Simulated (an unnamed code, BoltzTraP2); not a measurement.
# GePbSe2 (invented, alpha-NaFeO2 type): band edges, effective masses and transport, part 2 of 3

How do electrons and holes move in GePbSe2 (invented, alpha-NaFeO2 type)? Find the band edges, their curvature and the transport coefficients against doping.

unnamed code; DFT PBE, scalar-relativistic, plane waves, PAW.

So far, gap on the ground-state mesh (eV): step 2 (a first look on a coarse mesh) 0.0509; step 3 (relaxing cell and atoms) 0.191; step 4 (relaxing cell and atoms, k-mesh 12×12×12, smearing width 0.01 eV) 0.184. The relaxed cell has a = 4.189, c = 20.732 Å (conventional setting).

## 5. Tight relaxation

The runs that follow take small differences, which need a base closer to rest than an ordinary relaxation gives.

Contents of input.yaml:

```yaml
crystal:
  lattice:
    - [2.0943823119, 1.2091921916, 6.9107986165]
    - [-2.0943823119, 1.2091921916, 6.9107986165]
    - [0.0, -2.4183843831, 6.9107986165]
  atoms:
    - { symbol: Ge, position: [1.0, 0.0, 0.0] }
    - { symbol: Pb, position: [0.5, 0.5, 0.5] }
    - { symbol: Se, position: [0.2587777151, 0.2587777151, 0.2587777151] }
    - { symbol: Se, position: [0.7412222849, 0.7412222849, 0.7412222849] }
kpoints:
  mp_grid: { grid: [12, 12, 12] }
hamiltonian:
  xc: pbe
scf:
  occupations: { method: gaussian, width: 0.01 }
output:
  forces: true
  stress: true
  eigenvalues: true
relax:
  adjacent_minimum: "off"
  f_tol: 0.001
  max_steps: 60
  cell: { stress_tol: 0.01 }
```

On the command line:

```
dft run input.yaml --threads 2 --pin off --max-ram 5120MiB --backend cpu --events-out ev --progress --plain --runs-dir out
```

Numbers of over 12 decimals in the logs are rounded to 6 here.

Output:

```text
[...]
Crystal: 4 atoms, lattice volume = 105.010 Å³
Basis set: ecut = 420 eV, 2021 PW (Γ), FFT grids on a1−a3, a2−a3, a3, exchange–correlation on 60×60×100 points (8 copies of the dense FFT grid, shifted against one another)
Bands: 36, of which v1, the nominal top of the filled ones, is band 30 counted from 1 (29 counted from 0)
Symmetry: 12 space group operations
[...]
--- Relaxed structure (2 steps of the walk, 2 accepted, 1 SCFs on fresh bases) ---
[...]
cell:  # Å, volume = 105.0328 Å³
    - [2.094435, 1.209223, 6.911948]
    - [-2.094435, 1.209223, 6.911948]
    - [0, -2.418445, 6.911948]
  atoms:
    - { symbol: Ge, position: [1.0, 5.551115123125783e-17, 0.0] }
    - { symbol: Pb, position: [0.500000, 0.500000, 0.500000] }
    - { symbol: Se, position: [0.258768, 0.258768, 0.258768] }
    - { symbol: Se, position: [0.741232, 0.741232, 0.741232] }
[key lines of the parts left out:]
SCF converged after 6 iterations
Free energy (F): -27141.018851 eV
Fermi energy:    8.839129 eV
P = ⅓ Tr σ = -0.0031 GPa (-0.031 kbar)
```

Elapsed: 35 s, on 2 threads of Intel Xeon Platinum 8488C (Sapphire Rapids), shared host; peak memory 0.83 GiB; 68 s of CPU time.

Little changed from the start: no atom moved by 0.005 Å and no cell edge by 0.1 %.

Numbers from this step:

* pressure: -0.003055 GPa
* volume per atom: 26.26 Å³
* gap on the ground-state mesh: 0.1847 eV
* direct gap on the ground-state mesh: 0.1847 eV

Between step 4 and this run (other force threshold) the value for the gap on the ground-state mesh moves from 0.184 eV to 0.185 eV.

## 6. Bands over the whole zone

Transport needs the bands over the whole zone. They are solved at fixed density on 18×18×18 points, with empty bands.

Contents of input.yaml:

```yaml
crystal:
  lattice:
    - [2.094435059, 1.2092226451, 6.9119476294]
    - [-2.094435059, 1.2092226451, 6.9119476294]
    - [0.0, -2.4184452902, 6.9119476294]
  atoms:
    - { symbol: Ge, position: [1.0, 0.0, 0.0] }
    - { symbol: Pb, position: [0.5, 0.5, 0.5] }
    - { symbol: Se, position: [0.2587681866, 0.2587681866, 0.2587681866] }
    - { symbol: Se, position: [0.7412318134, 0.7412318134, 0.7412318134] }
kpoints:
  mp_grid: { grid: [12, 12, 12] }
  band_path:
    path:
      - [[0.0, 0.0, 0.0], [0.5, 0.5, 0.5], [0.81292909, 0.18707091, 0.5]]
      - [[0.5, -0.18707091, 0.18707091], [0.5, 0.0, 0.0], [0.0, 0.0, 0.0], [0.34353545, -0.34353545, 0.0]]
      - [[0.65646455, 0.0, 0.34353545], [0.5, 0.0, 0.5], [0.0, 0.0, 0.0]]
    npoints: 8
hamiltonian:
  xc: pbe
scf:
  occupations: { method: gaussian, width: 0.01 }
  n_extra_bands: 10
output:
  eigenvalues: true
  boltztrap: { nscf_kmesh: [18, 18, 18] }
checkpoint:
  read: start.run
  write: ck
  compress: false
  write_wavefunctions: false
  write_every: 100000
```

Output:

```text
Warning: checkpoint.read: basis.xc_grid differs: saved 2, current 1 (points along each axis for each point of the dense box; where the key is left out runs that use forces, runs that use the stress, dielectric runs by a finite field, finite-displacement phonons, runs of phonons.displacement_patterns under a GGA or a meta-GGA, phonons by method: dfpt, dielectric runs by the response, runs on support functions, runs on [...]
[...]
Crystal: 4 atoms, lattice volume = 105.033 Å³
Basis set: ecut = 420 eV, 2021 PW (Γ), FFT grids on a1−a3, a2−a3, a3
Bands: 40, of which v1, the nominal top of the filled ones, is band 30 counted from 1 (29 counted from 0)
Symmetry: 12 space group operations
[...]
k-points: 189 of 1728
[...]
SCF iter   1: F=—  HF=-27141.018854 eV  |F-HF|=—  |Δ(HF+E_count)|=         —  Δρ=2.76e-7  dr2=7.77e-11  ethr=4.44e-8  ⟨swp⟩=3.8  Hψ=53781  notcnv=0  defer=1
eigensolver tolerance schedule: the retry pair's looser diagonalisation over-reported the residual by 343007.00 of it (diagonalisation noise at an unbounded share of the residual, at the tolerance the schedule requests for it); recorded, not acted on — ethr = c·dr2/N_el stays at c = 1.0e-1
[...]
SCF iter   2: F=-27141.018854 eV  HF=-27141.018854 eV  |F-HF|=2.55e-11  |Δ(HF+E_count)|=   1.51e-7  Δρ=1.53e-7  dr2=1.83e-11  ethr=1.00e-12  ⟨swp⟩=6.2  Hψ=28152  notcnv=0
SCF 1 converged in 2 iterations: F = -27141.018854 eV  dr2 = 1.83e-11
[...]
NSCF: frozen V_eff on 59 k-points
[...]
SCF converged after 2 iterations
Free energy (F): -27141.018854 eV
[...]
Internal energy: -27141.018854 eV  (E = F + TS)
E sigma→0 (E₀):  -27141.018854 eV
Fermi energy:    8.839133 eV
[...]
--- Band table (eV; the first three rows and the last of 189) ---
  k-point 0: bands = [... 26 lower, 6.8319, 7.1549, 7.1549, 8.7350, 9.0215, 10.1215, 10.1215, 13.1480, ... 6 higher]
  k-point 1: bands = [... 26 lower, 6.9046, 7.0755, 7.0895, 8.2446, 9.4645, 10.3039, 10.9179, 12.4577, ... 6 higher]
  k-point 2: bands = [... 26 lower, 6.7395, 6.9219, 7.4191, 7.8506, 10.2101, 10.7530, 11.0641, 12.2752, ... 6 higher]
  k-point 188: bands = [... 26 lower, 6.9647, 6.9647, 7.3187, 8.1379, 10.4059, 10.9887, 10.9887, 11.3266, ... 6 higher]
```

The job ended after 38 s (2 threads; peak memory 1.3 GiB).

The electronic bands at the labelled points (eV, zero at the Fermi level of the run; v1 is the highest filled band, c1 the lowest empty one):

| point | v4 | v3 | v2 | v1 | c1 | c2 | c3 | c4 |
| --- | --- | --- | --- | --- | --- | --- | --- | --- |
| Γ | -2.01 | -1.68 | -1.68 | -0.10 | 0.18 | 1.28 | 1.28 | 4.31 |
| halfway | -1.77 | -1.76 | -1.76 | -0.48 | 0.82 | 1.60 | 1.60 | 3.47 |
| T | -1.87 | -1.87 | -1.52 | -0.70 | 1.57 | 2.15 | 2.15 | 2.49 |
| halfway | -2.52 | -2.50 | -1.90 | -1.46 | 2.11 | 2.28 | 2.71 | 3.09 |
| H2 | -3.36 | -2.93 | -1.89 | -1.44 | 1.98 | 2.12 | 3.31 | 3.63 |
| jump to H0 | -3.36 | -2.93 | -1.89 | -1.44 | 1.98 | 2.12 | 3.31 | 3.63 |
| halfway | -3.84 | -3.43 | -1.03 | -0.91 | 1.31 | 1.42 | 3.57 | 4.23 |
| L | -3.11 | -2.52 | -2.35 | -2.33 | 2.71 | 2.83 | 3.35 | 3.37 |
| halfway | -2.30 | -2.13 | -1.79 | -0.80 | 1.36 | 2.07 | 2.44 | 3.64 |
| Γ | -2.01 | -1.68 | -1.68 | -0.10 | 0.18 | 1.28 | 1.28 | 4.31 |
| halfway | -2.94 | -1.51 | -0.94 | -0.51 | 1.16 | 1.33 | 1.80 | 3.95 |
| S0 | -3.79 | -2.69 | -2.21 | -0.85 | 1.18 | 2.70 | 3.01 | 3.97 |
| jump to S2 | -3.79 | -2.69 | -2.21 | -0.85 | 1.18 | 2.70 | 3.01 | 3.97 |
| halfway | -3.23 | -2.73 | -2.20 | -0.77 | 0.72 | 2.13 | 2.58 | 3.98 |
| F | -3.48 | -1.64 | -1.63 | -0.09 | 0.09 | 1.19 | 1.30 | 3.54 |
| halfway | -2.47 | -1.81 | -1.74 | -1.10 | 1.99 | 2.37 | 2.50 | 3.03 |
| Γ | -2.01 | -1.68 | -1.68 | -0.10 | 0.18 | 1.28 | 1.28 | 4.31 |

The path shows a direct gap of 0.18 eV (valence top at F, conduction bottom at F).

## 7. Search between mesh points

An extremum need not lie on a mesh point. Small steps around each candidate give slope and curvature, and a Newton step moves towards the true extremum.

input.yaml, the sections that differ from step 6:

```yaml
kpoints:
  mp_grid: { grid: [12, 12, 12] }
output:
  eigenvalues: true
  eigenstates:
    kpoints:
      - [0.333333333, 0.333333333, -0.5]
      - [0.349614416, 0.317052251, -0.5]
      - [0.342733221, 0.342733221, -0.518799775]
      - [0.387063331, 0.387063331, -0.446270002]
      - [0.351492521, 0.328467594, -0.513293448]
      - [0.338199073, 0.315174145, -0.486706552]
      - [0.382838643, 0.359813715, -0.462007154]
      - [0.306852952, 0.283828024, -0.537992846]
      - [0.377972903, 0.377972903, -0.475300603]
      - [0.301987212, 0.301987212, -0.551286294]
      - [0.317052251, 0.349614416, -0.5]
      - [0.323933446, 0.323933446, -0.481200225]
      - [0.279603336, 0.279603336, -0.553729998]
      - [0.315174145, 0.338199073, -0.486706552]
      - [0.328467594, 0.351492521, -0.513293448]
      - [0.283828024, 0.306852952, -0.537992846]
      - [0.359813715, 0.382838643, -0.462007154]
      - [0.288693764, 0.288693764, -0.524699397]
      - [0.364679455, 0.364679455, -0.448713706]
# crystal, hamiltonian, scf, checkpoint: as in step 6
```

Output:

```text
[...]
Crystal: 4 atoms, lattice volume = 105.033 Å³
Basis set: ecut = 420 eV, 2021 PW (Γ), FFT grids on a1−a3, a2−a3, a3
Bands: 40, of which v1, the nominal top of the filled ones, is band 30 counted from 1 (29 counted from 0)
Symmetry: 12 space group operations
[...]
k-points: 189 of 1728
[...]
SCF iter   2: F=-27141.018854 eV  HF=-27141.018854 eV  |F-HF|=2.55e-11  |Δ(HF+E_count)|=   1.51e-7  Δρ=1.53e-7  dr2=1.83e-11  ethr=1.00e-12  ⟨swp⟩=6.2  Hψ=28152  notcnv=0
SCF 1 converged in 2 iterations: F = -27141.018854 eV  dr2 = 1.83e-11
[...]
SCF converged after 2 iterations
Free energy (F): -27141.018854 eV
[...]
Internal energy: -27141.018854 eV  (E = F + TS)
E sigma→0 (E₀):  -27141.018854 eV
Fermi energy:    8.839133 eV
[...]
--- Band table (eV; the first three rows and the last of 189) ---
  k-point 0: bands = [... 26 lower, 6.8319, 7.1549, 7.1549, 8.7350, 9.0215, 10.1215, 10.1215, 13.1480, ... 6 higher]
  k-point 1: bands = [... 26 lower, 6.9046, 7.0755, 7.0895, 8.2446, 9.4645, 10.3039, 10.9179, 12.4577, ... 6 higher]
  k-point 2: bands = [... 26 lower, 6.7395, 6.9219, 7.4191, 7.8506, 10.2101, 10.7530, 11.0641, 12.2752, ... 6 higher]
  k-point 188: bands = [... 26 lower, 6.9647, 6.9647, 7.3187, 8.1379, 10.4059, 10.9887, 10.9887, 11.3266, ... 6 higher]
```

Elapsed: 12 s, on 2 threads; peak memory 0.82 GiB.

## 8. Search between mesh points

input.yaml, the sections that differ from step 7:

```yaml
output:
  eigenvalues: true
  eigenstates:
    kpoints:
      - [0.288982488, 0.288982488, -0.575413683]
      - [0.294409516, 0.283555461, -0.575413683]
      - [0.292115784, 0.292115784, -0.581680275]
      - [0.306892487, 0.306892487, -0.557503684]
      - [0.295035551, 0.287360575, -0.579844832]
      - [0.290604402, 0.282929426, -0.570982534]
      - [0.305484258, 0.297809282, -0.562749401]
      - [0.280155694, 0.272480718, -0.588077965]
      - [0.303862345, 0.303862345, -0.567180551]
      - [0.278533781, 0.278533781, -0.592509114]
      - [0.283555461, 0.294409516, -0.575413683]
      - [0.285849192, 0.285849192, -0.569147091]
      - [0.271072489, 0.271072489, -0.593323682]
      - [0.282929426, 0.290604402, -0.570982534]
      - [0.287360575, 0.295035551, -0.579844832]
      - [0.272480718, 0.280155694, -0.588077965]
      - [0.297809282, 0.305484258, -0.562749401]
      - [0.274102632, 0.274102632, -0.583646815]
      - [0.299431195, 0.299431195, -0.558318252]
# crystal, kpoints, hamiltonian, scf, checkpoint: as in step 7
```

Output:

```text
[...]
Crystal: 4 atoms, lattice volume = 105.033 Å³
Basis set: ecut = 420 eV, 2021 PW (Γ), FFT grids on a1−a3, a2−a3, a3
Bands: 40, of which v1, the nominal top of the filled ones, is band 30 counted from 1 (29 counted from 0)
Symmetry: 12 space group operations
[...]
k-points: 189 of 1728
[...]
--- Band table (eV; the first three rows and the last of 189) ---
  k-point 0: bands = [... 26 lower, 6.8319, 7.1549, 7.1549, 8.7350, 9.0215, 10.1215, 10.1215, 13.1480, ... 6 higher]
  k-point 1: bands = [... 26 lower, 6.9046, 7.0755, 7.0895, 8.2446, 9.4645, 10.3039, 10.9179, 12.4577, ... 6 higher]
  k-point 2: bands = [... 26 lower, 6.7395, 6.9219, 7.4191, 7.8506, 10.2101, 10.7530, 11.0641, 12.2752, ... 6 higher]
  k-point 188: bands = [... 26 lower, 6.9647, 6.9647, 7.3187, 8.1379, 10.4059, 10.9887, 10.9887, 11.3266, ... 6 higher]
[key lines of the parts left out:]
SCF converged after 2 iterations
Free energy (F): -27141.018854 eV
Fermi energy:    8.839133 eV
```

The job ended after 12 s (2 threads; peak memory 0.83 GiB).

## 9. Curvature at the band edges

Central differences along 13 directions give the curvature at each extremum. Two step lengths are used, which the caption names.

input.yaml, the sections that differ from step 8:

```yaml
output:
  eigenvalues: true
  eigenstates:
    kpoints:
      - [0.0, -0.5, -0.5]
      - [0.002666718, -0.502666718, -0.5]
      - [0.00153963, -0.49846037, -0.50307926]
      - [0.008800565, -0.491199435, -0.491199435]
      - [0.002974337, -0.500796971, -0.502177366]
      - [0.000796971, -0.502974337, -0.497822634]
      - [0.008108593, -0.495662715, -0.493777061]
      - [-0.004337285, -0.508108593, -0.506222939]
      [... 257 more points cut here ...]
# crystal, kpoints, hamiltonian, scf, checkpoint: as in step 8
```

Output:

```text
[...]
Crystal: 4 atoms, lattice volume = 105.033 Å³
Basis set: ecut = 420 eV, 2021 PW (Γ), FFT grids on a1−a3, a2−a3, a3
Bands: 40, of which v1, the nominal top of the filled ones, is band 30 counted from 1 (29 counted from 0)
Symmetry: 12 space group operations
[...]
k-points: 189 of 1728
[...]
SCF iter   2: F=-27141.018854 eV  HF=-27141.018854 eV  |F-HF|=2.55e-11  |Δ(HF+E_count)|=   1.51e-7  Δρ=1.53e-7  dr2=1.83e-11  ethr=1.00e-12  ⟨swp⟩=6.2  Hψ=28152  notcnv=0
SCF 1 converged in 2 iterations: F = -27141.018854 eV  dr2 = 1.83e-11
[...]
SCF converged after 2 iterations
Free energy (F): -27141.018854 eV
[...]
Internal energy: -27141.018854 eV  (E = F + TS)
E sigma→0 (E₀):  -27141.018854 eV
Fermi energy:    8.839133 eV
[...]
--- Band table (eV; the first three rows and the last of 189) ---
  k-point 0: bands = [... 26 lower, 6.8319, 7.1549, 7.1549, 8.7350, 9.0215, 10.1215, 10.1215, 13.1480, ... 6 higher]
  k-point 1: bands = [... 26 lower, 6.9046, 7.0755, 7.0895, 8.2446, 9.4645, 10.3039, 10.9179, 12.4577, ... 6 higher]
  k-point 2: bands = [... 26 lower, 6.7395, 6.9219, 7.4191, 7.8506, 10.2101, 10.7530, 11.0641, 12.2752, ... 6 higher]
  k-point 188: bands = [... 26 lower, 6.9647, 6.9647, 7.3187, 8.1379, 10.4059, 10.9887, 10.9887, 11.3266, ... 6 higher]
```

Wall time 26 s (2 threads); peak memory 0.81 GiB; 50 s of CPU time.

This step gave:

```yaml
gap: 0.1847 eV
least_direct_gap_at_the_extrema: 0.1847 eV
```

Principal masses from central differences at 0.008 and 0.03 1/Å; none where several bands meet, where no mass tensor could be fitted or where the gap at the point is too small for a parabola; further search points (duplicates, points on the flank of a listed extremum, points without a mass tensor) are left out. Band extrema:

| band | point | k1 | k2 | k3 | valleys in the zone | degeneracy | E - E_VBM (eV) | direct gap there (eV) | m1 (m_e) | m2 (m_e) | m3 (m_e) | DOS mass of one valley (m_e) | conductivity mass (m_e) | non-parabolicity (1/eV) |
| --- | --- | --- | --- | --- | --- | --- | --- | --- | --- | --- | --- | --- | --- | --- |
| conduction | F | 0 | -0.5 | -0.5 | 3 | 1 | 0.1847 | 0.1847 | 0.0646 | 0.123 | 0.126 | 0.1 | 0.0951 | 3.4 |
| conduction | Γ | 0 | 0 | 0 | 1 | 1 | 0.2747 | 0.2864 | 0.127 | 0.127 | 0.131 | 0.128 | 0.128 | - |
| valence | F | 0 | -0.5 | -0.5 | 3 | 1 | 0 | 0.1847 | 0.0616 | 0.1 | 0.102 | 0.0857 | 0.0833 | 3.2 |
| valence | Γ | 0 | 0 | 0 | 1 | 1 | -0.0118 | 0.2864 | 0.0931 | 0.0931 | 0.159 | 0.111 | 0.108 | 2.2 |

Cartesian directions of the cell. Directional masses, by row:

| band | point | branch from the edge | offset from the edge (eV) | m along 100 (m_e) | m along 010 (m_e) | m along 001 (m_e) | m along 110 (m_e) | m along 101 (m_e) | m along 011 (m_e) | m along 111 (m_e) |
| --- | --- | --- | --- | --- | --- | --- | --- | --- | --- | --- |
| conduction | F | 1 | 0 | 0.0747 | 0.102 | 0.118 | 0.068 | 0.0821 | 0.101 | 0.0719 |
| conduction | Γ | 1 | 0 | 0.127 | 0.127 | 0.13 | 0.127 | 0.129 | 0.129 | 0.129 |
| valence | F | 1 | 0 | 0.0758 | 0.0913 | 0.0839 | 0.0714 | 0.0665 | 0.0775 | 0.0629 |
| valence | Γ | 1 | 0 | 0.0931 | 0.0931 | 0.158 | 0.0931 | 0.117 | 0.117 | 0.108 |

Band alignment, in eV, zero at the valence-band maximum:

|  | energy (eV) |
| --- | --- |
| conduction F | 0.18 |
| conduction Γ | 0.28 |
| conduction general | 0.84 |
| valence F | 0.00 |
| valence Γ | -0.01 |

The refined gap is 0.185 eV, within a few meV of the value on the ground-state mesh. Spin–orbit coupling is left out, and with these heavy atoms it can move the edges and change the masses.

(Part 2 of 3 ends here.)

[Launcher and loader lines and one remark on files are left out of these logs.]

[Logs are printed without paths, hosts, clocks, repeated set-up lines and the standing remarks that a program may print on its own settings, such as how far it seeks lower states.]

[Hosts, paths, dates, database ids (printed as entryN), source tags and the programs' standing remarks are cut or masked in the printed files.]
